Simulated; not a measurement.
# Settings and their price: random alloy of the zinc-blende AlAs-InAs line, x = 0.625 (64 atoms)

The cell holds 64 atoms: 12 Al, 32 As and 20 In. Its edges and angles: a = 12.035 Å, b = 12.035 Å, c = 12.035 Å, α = 90.0°, β = 90.0°, γ = 90.0°. It derives from AlAs and InAs. Zinc-blende AlAs-InAs: 64 atoms, 20 of 32 Al sites given to In at random, cell and internal coordinates interpolated linearly between the end members (Vegard's rule); not relaxed, displaced by a Gaussian of 0.02 Å. Lattice constants are starting values near those of PBE.

Geometry: as in the input.

Reference run: Kohn-Sham DFT, PBE, PAW (set soft_2), plane waves, cutoff 420 eV, Γ point, fermi-dirac smearing of 0.025 eV.

```
r.m.s. force component                           : 0.4794 eV/Å
pressure                                         : 0.4333 GPa
gap (highest filled to lowest empty level) : 0.1439 eV
SCF cycles                                       : 7
time                                             : 36 s on 4 threads of Arm Neoverse V1, shared host
```

Variants, in no order:
A. functional revPBE
B. cutoff 300 eV
C. support functions medium
D. functional r2SCAN (500 eV)

**Question.** Rank the variants by how far their forces lie from the reference's, least first.

C, B, D, A.

```tsv
variant	Δ force, r.m.s. (meV/Å)	share of r.m.s. force (%)
C. support functions medium	0.278	0.0579
B. cutoff 300 eV	2.93	0.612
D. functional r2SCAN (500 eV)	6.36	1.33
A. functional revPBE	15.3	3.19
```

[Logs are printed without paths, hosts, clocks, repeated set-up lines and the standing remarks that a program may print on its own settings, such as how far it seeks lower states.]

[Hosts, paths, dates, database ids (printed as entryN), source tags and the programs' standing remarks are cut or masked in the printed files.]
